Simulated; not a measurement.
## k-point convergence of GW for GaSe (GaSe-type monolayer)

Wanted: mesh convergence of the gap correction in GaSe (GaSe-type monolayer).

Main program and level: unnamed code; G0W0 on PBE, plane waves, PAW.

### Step 1. Set-up

The cell holds 4 atoms: 2 Ga and 2 Se. Cell: a = 3.817 Å, b = 3.817 Å, c = 32.800 Å, α = 90.0°, β = 90.0°, γ = 120.0°. Vacuum lies along c.

The structure was relaxed with PBE. The runs that relaxed it are not among those shown. The default PAW set here is soft_1. Its files were made with PBE. The Coulomb interaction is cut off across the vacuum.

### Step 2. The 3×3×1 mesh

Now the one-shot GW correction: screening in the RPA, then the self-energy of the levels asked for.

input.yaml

```yaml
crystal:
  lattice:
    - [3.8169664597, 0.0, 0.0]
    - [-1.9084832298, 3.3055899195, 0.0]
    - [0.0, 0.0, 32.8]
  atoms:
    - { symbol: Ga, position: [0.3333333333, 0.6666666667, 0.537629852] }
    - { symbol: Ga, position: [0.3333333333, 0.6666666667, 0.462370148] }
    - { symbol: Se, position: [0.6666666667, 0.3333333333, 0.5733287858] }
    - { symbol: Se, position: [0.6666666667, 0.3333333333, 0.4266712142] }
  periodic: [true, true, false]
kpoints:
  mp_grid: { grid: [3, 3, 1] }
hamiltonian:
  xc: pbe
  pseudopotentials: { kind: paw, paw: { folder: "./paw" } }
scf:
  occupations: { method: fixed }
gw:
  n_empty_bands: 503
  ecut_chi: 66.0
  qp_bands: [v2, c2]
  qp_kpoints: band_edges
  screening: { model: contour_deformation }
```

Run with:

```sh
dft run input.yaml --threads 3 --pin off --max-ram 92160MiB --backend cuda --events-out ev --progress --plain --runs-dir out --devices 1 --max-vram 13GiB
```

Numbers of over 12 decimals in the logs are rounded to 6 here.

What it wrote:

```text
GPUs: using 1 of 1 available (devices: 1).
Engine: dft, x86_64-unknown-linux-gnu
Pseudopotentials: kind: paw
Pseudopotential: Ga, paw, valence charge 13, recommended cutoff 420 eV (normal), <dir>
Pseudopotential: Se, paw, valence charge 16, recommended cutoff 420 eV (normal), <dir>
Functional definition: PBE
  parameter kappa = 0.804
  parameter beta = 0.066725
  exchange = pbe_x(kappa = kappa, mu = beta*pi^2/3)
  correlation = pbe_c(beta = beta)
device memory: the entry about to start is reckoned to put 3.8 GiB on a device that reports 58.6 GiB free (of which the cap on the GPU budget leaves the run 13.0 GiB)
GPU FFT provider: cuFFT
GPU libraries: cuBLAS 13.8.2, cuFFT 12.4.0, cuSOLVER 12.3.4
Crystal: 4 atoms, lattice volume = 413.848 Å³
Basis set: ecut = 420 eV, 8089 PW (Γ)
Bands: 35, of which v1, the nominal top of the filled ones, is band 29 counted from 1 (28 counted from 0)
Symmetry: 12 space group operations
Space group: P-6m2 (ITA 187), of the structure as read, at distance tolerance 7.5e-5 Å
k-points: 3 of 9 (time reversal used)
Non-local potential: Ga, projectors of the file, l = 0: 2, l = 1: 2, l = 2: 3, l = 3: 1
Non-local potential: Se, projectors of the file, l = 0: 2, l = 1: 2, l = 2: 3, l = 3: 1
PAW form: soft (Blöchl's): semilocal exchange-correlation on the pseudo side does not see the compensation charge
PAW one-centre angular grid: Ga, 590 points (default); XC on 64 Gauss nodes
PAW one-centre angular grid: Se, 590 points (default); XC on 64 Gauss nodes
Initial density: superposition of atomic densities (neutral atoms: chi_scale 0, normalization atom)
Initial wavefunctions: pseudopotential atomic-orbital guess
GPU buffer pool allocated for 164025 grid points (all kernels)
GPU transforms: local potential and band sums: pruned to the plane-wave sphere, on 25×25×225
Functional: x = pbe(κ = 0.804, μ = 0.219515), c = pbe(β = 0.066725)
iter 1 solved again at ethr=2.28e-3 eV; its pass at ethr=3.10e-3 eV (dr2=1.32e0 eV) is discarded
SCF iter   1: F=—  HF=-18506.435010 eV  |F-HF|=—  |Δ(HF+E_count)|=         —  Δρ=1.76e-2  dr2=1.32e0  ethr=2.28e-3  ⟨swp⟩=1.0  Hψ=542  notcnv=0  defer=12
preconditioner: auto → Resta (q_TF=auto, 1.966 Å⁻¹)  ε∞=1.6  [insulator: Δε(μ)=2.003 eV  Ē_g=14.116 eV  n_scr=50 (ndim 8)  ℏωp=11.3 eV  f_vac=0.738  ε∞_Penn≈1.6  vacuum switching on, ρ_ref=1.4e-2 e/Å³]
SCF iter   2: F=—  HF=-18506.191561 eV  |F-HF|=—  |Δ(HF+E_count)|=   2.43e-1  Δρ=9.55e-3  dr2=3.39e-1  ethr=2.28e-3  ⟨swp⟩=3.7  Hψ=173  notcnv=0  defer=12
SCF iter   3: F=—  HF=-18506.182734 eV  |F-HF|=—  |Δ(HF+E_count)|=   8.83e-3  Δρ=4.37e-3  dr2=1.44e-1  ethr=5.84e-4  ⟨swp⟩=4.0  Hψ=201  notcnv=0  defer=12
SCF iter   4: F=—  HF=-18506.167287 eV  |F-HF|=—  |Δ(HF+E_count)|=   1.54e-2  Δρ=1.07e-3  dr2=6.42e-3  ethr=2.48e-4  ⟨swp⟩=3.0  Hψ=152  notcnv=0  defer=12
SCF iter   5: F=—  HF=-18506.166898 eV  |F-HF|=—  |Δ(HF+E_count)|=   3.88e-4  Δρ=3.06e-4  dr2=3.09e-4  ethr=1.11e-5  ⟨swp⟩=3.0  Hψ=184  notcnv=0  defer=12
SCF iter   6: F=—  HF=-18506.167010 eV  |F-HF|=—  |Δ(HF+E_count)|=   1.12e-4  Δρ=9.80e-5  dr2=2.44e-5  ethr=5.34e-7  ⟨swp⟩=2.7  Hψ=203  notcnv=0  defer=12
SCF iter   7: F=—  HF=-18506.167030 eV  |F-HF|=—  |Δ(HF+E_count)|=   1.97e-5  Δρ=3.74e-5  dr2=4.99e-6  ethr=4.22e-8  ⟨swp⟩=2.7  Hψ=218  notcnv=0  defer=12
SCF iter   8: F=—  HF=-18506.167037 eV  |F-HF|=—  |Δ(HF+E_count)|=   7.33e-6  Δρ=1.03e-5  dr2=4.09e-7  ethr=8.60e-9  ⟨swp⟩=2.3  Hψ=171  notcnv=0  defer=12
SCF iter   9: F=-18506.167038 eV  HF=-18506.167038 eV  |F-HF|=3.73e-9  |Δ(HF+E_count)|=   6.85e-7  Δρ=2.04e-6  dr2=1.82e-8  ethr=1.72e-10  ⟨swp⟩=15.0  Hψ=556  notcnv=0
SCF 1 converged in 9 iterations: F = -18506.167038 eV  dr2 = 1.82e-8
[...]
device memory: the entry about to start is reckoned to put 5.2 GiB (of the 5.2 GiB reckoned in all, the device holds 0.1 GiB already) on a device that reports 58.6 GiB free (of which the cap on the GPU budget leaves the run 12.9 GiB)
NSCF: frozen V_eff on 3 k-points
[...]
device memory: the entry about to start is reckoned to put 8.2 GiB on a device that reports 53.7 GiB free (of which the cap on the GPU budget leaves the run 13.0 GiB)
NSCF: frozen V_eff on 3 k-points
G₀W₀ screening: q 1/3
[... further progress lines ...]
device memory: the entry about to start is reckoned to put 1.2 GiB on a device that reports 41.2 GiB free (of which the cap on the GPU budget leaves the run 13.0 GiB)
NSCF: frozen V_eff on 1 k-points
SCF converged after 9 iterations
Free energy (F): -18506.167038 eV
Harris-Foulkes:  -18506.167038 eV  (|F-HF|=3.73e-9)
Internal energy: -18506.167038 eV  (E = F + TS)
E sigma→0 (E₀):  -18506.167038 eV
Fermi energy:    -5.821580 eV
--- Per-component energies (eV) ---
  E_band       = -1640.817551
  E_kinetic    = 444.262303
  E_local      = -150484.047456  (includes V_loc(G=0)·N_el)
  E_nonlocal   = -895.810055
  E_hartree    = 75387.128991
  E_xc         = -296.187081
  E_vxc        = -291.629897  (∫ρ·V_xc dr)
  E_paw        = -8241.791573  (= ΣΔE_a)
  E_vpaw       = -1187.844272  (= ΣTr[D̂ρ^β])
  E_aug_tail   = -0.001176  (compensation charges beyond the density's cutoff)
  E_ewald      = 65580.279007
  E_smearing   = -0.000000  (= −TS)
  E_closure    = -0.000000  (closes the sum)
  Σ components = -18506.167038   (vs F -18506.167038, Δ=0.00e0)
--- Band table (eV) ---
  k-point 0: bands = [... 25 lower, -6.3359, -6.2098, -6.2098, -5.8216, -3.9303, -2.9332, -1.0892 (-1.0892°), -1.0892 (-1.0892°), ... 2 higher]
  k-point 1: bands = [... 25 lower, -7.6596, -7.3530, -7.1253, -6.2743, -3.2864, -3.1337, -0.9368, -0.8401, ... 2 higher]
  k-point 2: bands = [... 25 lower, -9.0702, -7.7842, -7.2456, -7.0923, -3.0979, -2.4919, -1.0941, -0.2038, ... 2 higher]
  ° read free of the cell's end (the report's vacuum.weakly_bound_levels)
--- G₀W₀: contour deformation, 6 samples at zero and on the imaginary axis and 1 off it, 9 q-points, 503 empty bands' worth ---
  eigenvalues of the whole cell's RPA ε∞ on this k-mesh (on a slab, of 1 + 4πα/V) = 1.2013, 4.1346, 4.1346; static W/v taken at q = 0 is 0.421852
  gw.qp_kpoints: band_edges: 2 of 3 stored k-points solved, in 1 pass; an edge of the gap read off the rows below is read off those points alone
    valence top: of the k-points left out ik 2 came nearest to being solved in a further pass, in band 29 (counted from 1, as in the quasiparticle table): it holds the edge there only if its correction is more favourable than any solved in that band by at least 1.271 eV; those differ by 0.095 eV
    conduction bottom: of the k-points left out ik 2 came nearest to being solved in a further pass, in band 30 (counted from 1, as in the quasiparticle table): it holds the edge there only if its correction is more favourable than any solved in that band by at least 0.607 eV; those differ by 0.226 eV
    ik  band        ε_KS         Σx   Σc(E_QP)       V_xc       Z   E_QP_lin       E_QP  E_QP is
     0    28     -6.2098   -18.5870     2.2202   -15.8924  0.7286    -6.6908    -6.6843  root
     0    29     -5.8216   -15.1823     1.3156   -13.5408  0.7418    -6.1500    -6.1476  root
     0    30     -3.9303    -9.9356    -3.4782   -13.8952  0.7542    -3.4434    -3.4489  root
     0    31     -2.9332    -8.4059    -4.0496   -12.9825  0.7480    -2.3961    -2.4062  root
     1    28     -7.1253   -17.9287     2.3869   -15.0160  0.7194    -7.6605    -7.6510  root
     1    29     -6.2743   -15.8682     1.6238   -13.8232  0.7358    -6.7001    -6.6955  root
     1    30     -3.2864    -7.2407    -3.6250   -11.1215  0.7575    -3.0290    -3.0306  root
     1    31     -3.1337    -9.7863    -3.5917   -13.8877  0.7486    -2.6173    -2.6241  root
```

It took 22 s on 1 × NVIDIA H100 80GB HBM3 (shared by 6 runs) with 3 threads of AMD EPYC 7R13 (Zen 3), shared host; peak memory 1.6 GiB.

Reading the cycles: dr2 is the Hartree energy of the density residual (eV), the measure of convergence; HF is the Harris–Foulkes estimate of the energy, which meets the free energy F at convergence.

This step gave:

| Item | Value |
| --- | --- |
| bands summed | 532 |
| plane waves in the screening matrix | 541 |
| q-points in the mesh | 9 |
| G0W0 gap on the mesh | 2.699 eV |
| k of the valence top | 0, 0, 0 |
| k of the conduction bottom | 0, 0, 0 |
| starting gap on the mesh | 1.891 eV |
| Z at the valence top | 0.7418 |
| Z at the conduction bottom | 0.7542 |
| least direct G0W0 gap on the computed points | 2.699 eV |

The gap on the mesh goes from 1.89 eV to 2.70 eV, a correction of +0.81 eV. Between the two edge states, bare exchange in place of the xc potential would open the gap by 5.60 eV, and correlation takes back 4.79 eV.

### Step 3. The 6×6×1 mesh

Only the mesh changes. It samples the long-range screening, which converges on its own terms.

Changes to input.yaml since step 2:

```diff
@@ -12,3 +12,3 @@
 kpoints:
-  mp_grid: { grid: [3, 3, 1] }
+  mp_grid: { grid: [6, 6, 1] }
 hamiltonian:
```

What it wrote:

```text
GPUs: using 1 of 1 available (devices: 1).
[...]
GPU FFT provider: cuFFT
GPU libraries: cuBLAS 13.8.2, cuFFT 12.4.0, cuSOLVER 12.3.4
Crystal: 4 atoms, lattice volume = 413.848 Å³
Basis set: ecut = 420 eV, 8089 PW (Γ)
Bands: 35, of which v1, the nominal top of the filled ones, is band 29 counted from 1 (28 counted from 0)
Symmetry: 12 space group operations
[...]
k-points: 7 of 36 (time reversal used)
[...]
GPU buffer pool allocated for 164025 grid points (all kernels)
[...]
SCF iter   9: F=-18506.589796 eV  HF=-18506.589796 eV  |F-HF|=3.15e-9  |Δ(HF+E_count)|=   3.32e-7  Δρ=1.46e-6  dr2=1.38e-8  ethr=1.72e-10  ⟨swp⟩=16.0  Hψ=1294  notcnv=0
SCF 1 converged in 9 iterations: F = -18506.589796 eV  dr2 = 1.38e-8
[...]
NSCF: frozen V_eff on 7 k-points
[...]
G₀W₀ screening: q 1/7
[... further progress lines ...]
SCF converged after 9 iterations
[...]
0    28     -6.3190   -18.1761     1.6869   -15.8879  0.7491    -6.9283    -6.9202  root
     0    29     -5.8983   -15.6251     1.3591   -13.5841  0.7532    -6.5907    -6.5802  root
     0    30     -4.0012   -10.2030    -3.0053   -13.9332  0.7772    -3.2669    -3.2763  root
     0    31     -2.9970    -8.7984    -3.5105   -13.0009  0.7764    -2.2936    -2.3049  root
     1    28     -6.6657   -17.9255     1.7785   -15.5146  0.7457    -7.3078    -7.2981  root
     1    29     -5.8133   -15.9913     1.3806   -13.9332  0.7537    -6.5009    -6.4908  root
     1    30     -2.9318   -10.7245    -3.2644   -14.7983  0.7648    -2.1078    -2.1224  root
     1    31     -2.5360    -7.6056    -3.5850   -11.7746  0.7717    -1.9447    -1.9520  root
[...]
6    28     -7.3160   -15.4483     1.6424   -13.0652  0.7452    -8.0713    -8.0567  root
     6    29     -7.1789   -17.1342     2.2363   -14.1855  0.7237    -7.9086    -7.8913  root
     6    30     -3.1701    -6.9442    -3.2029   -10.4929  0.7759    -2.8220    -2.8243  root
     6    31     -2.5650   -10.1489    -3.4790   -14.4541  0.7613    -1.7226    -1.7389  root
[key lines of the parts left out:]
Free energy (F): -18506.589796 eV
Fermi energy:    -5.813301 eV
```

It took 38 s on 1 × NVIDIA H100 80GB HBM3 (shared by 6 runs) with 3 threads; peak memory 2.1 GiB.

This step gave:

```
bands summed                                 : 532
plane waves in the screening matrix          : 541
q-points in the mesh                         : 36
G0W0 gap on the mesh                         : 3.215 eV
k of the valence top                         : 0, 0.1667, 0
k of the conduction bottom                   : 0, 0, 0
starting gap on the mesh                     : 1.812 eV
Z at the valence top                         : 0.7537
Z at the conduction bottom                   : 0.7772
least direct G0W0 gap on the computed points : 3.304 eV
```

Against the run with 3×3×1 mesh, 503 empty bands, screening to 66 eV, the gap moves by +0.52 eV, while the start moved by −0.08 eV. A band edge is found at another k point on this mesh.

### Step 4. The 9×9×1 mesh

Changes to input.yaml since step 3:

```diff
@@ -12,3 +12,3 @@
 kpoints:
-  mp_grid: { grid: [6, 6, 1] }
+  mp_grid: { grid: [9, 9, 1] }
 hamiltonian:
```

What it wrote:

```text
GPUs: using 1 of 1 available (devices: 1).
[...]
GPU FFT provider: cuFFT
GPU libraries: cuBLAS 13.8.2, cuFFT 12.4.0, cuSOLVER 12.3.4
Crystal: 4 atoms, lattice volume = 413.848 Å³
Basis set: ecut = 420 eV, 8089 PW (Γ)
Bands: 35, of which v1, the nominal top of the filled ones, is band 29 counted from 1 (28 counted from 0)
Symmetry: 12 space group operations
[...]
k-points: 12 of 81 (time reversal used)
[...]
1    31     -2.4079    -8.8380    -3.5752   -13.1348  0.7736    -1.6756    -1.6864  root
[...]
11    28     -7.3189   -15.4565     1.6186   -13.0661  0.7487    -8.1055    -8.0906  root
    11    29     -7.1830   -17.1418     2.2155   -14.1868  0.7271    -7.9401    -7.9225  root
    11    30     -3.1728    -6.9493    -3.1726   -10.4932  0.7802    -2.7991    -2.8015  root
    11    31     -2.5681   -10.1361    -3.4592   -14.4556  0.7647    -1.6917    -1.7079  root
[key lines of the parts left out:]
SCF converged after 9 iterations
Free energy (F): -18506.600176 eV
Fermi energy:    -5.804122 eV
```

Run time: 72 s. Hardware: 1 × NVIDIA H100 80GB HBM3 (shared by 6 runs) with 3 threads; peak memory 2.7 GiB; 1.8 min of CPU time.

Numbers from this step:

- bands summed: 532
- plane waves in the screening matrix: 541
- G0W0 gap on the mesh: 3.268 eV
- k of the valence top: 0, 0.1111, 0
- k of the conduction bottom: 0, 0, 0
- starting gap on the mesh: 1.800 eV
- least direct G0W0 gap on the computed points: 3.370 eV

Against the run with 6×6×1 mesh, 503 empty bands, screening to 66 eV, the gap moves by +0.05 eV. A band edge is found at another k point on this mesh.

### Step 5. The meshes together

Times are wall times on 1 × NVIDIA H100 80GB HBM3 (shared by 6 runs) with 3 threads of AMD EPYC 7R13 (Zen 3), shared host. The host was busy with other work, so they are no guide to cost.

```
 mesh  points  irreducible  start (eV)  G0W0 (eV)  shift (eV)  mean of 1 + 4πα/V (set by the cell height)  time
3×3×1       9            3       1.891      2.699      +0.807                                        3.16  22 s
6×6×1      36            7       1.812      3.215      +1.402                                        2.28  38 s
9×9×1      81           12       1.800      3.268      +1.468                                        2.17  72 s
```

### Step 6. Outcome

* 3×3×1: 2.699 eV (shift +0.807)
* 6×6×1: 3.215 eV (shift +1.402)
* 9×9×1: 3.268 eV (shift +1.468)
* settings: PBE start, 503 empty bands, 66 eV

The shift is +0.81 eV on 3×3×1 and +1.47 eV on 9×9×1. On 9×9×1 the edges lie at (0.000, 0.111, 0.000) and Γ, on 6×6×1 at (0.000, 0.167, 0.000) and Γ, so these two shifts belong to different pairs of states. The mean of 1 + 4πα/V (set by the cell height) ranges from 2.17 to 3.16 and ends at 2.17; the coarsest mesh overstates it. The starting gap changes too, by 0.09 eV, since the meshes hold different points and converge the density differently. From 9 to 81 points the time grows 3.3-fold. Bands and cutoff are modest here, so the values stand off the basis limit. The mesh in the plane is coarse for a sheet; gap and any exciton binding can still move on denser ones. The many-body steps are scalar-relativistic: spin-orbit coupling is not in them.

[Paths, hosts, dates, memory and timing lines, banners, echoed tables and standing remarks are left out of the program output.]

[Logs are printed without paths, hosts, clocks, repeated set-up lines and the standing remarks that a program may print on its own settings, such as how far it seeks lower states.]

[Runs of the session that timed out or met a known fault of the program may be left out.]

[Cells called generated may have been cut or substituted from an entry of the Crystallography Open Database or the Materials Project.]

[Hosts, paths, dates, database ids (printed as entryN), source tags and the programs' standing remarks are cut or masked in the printed files.]
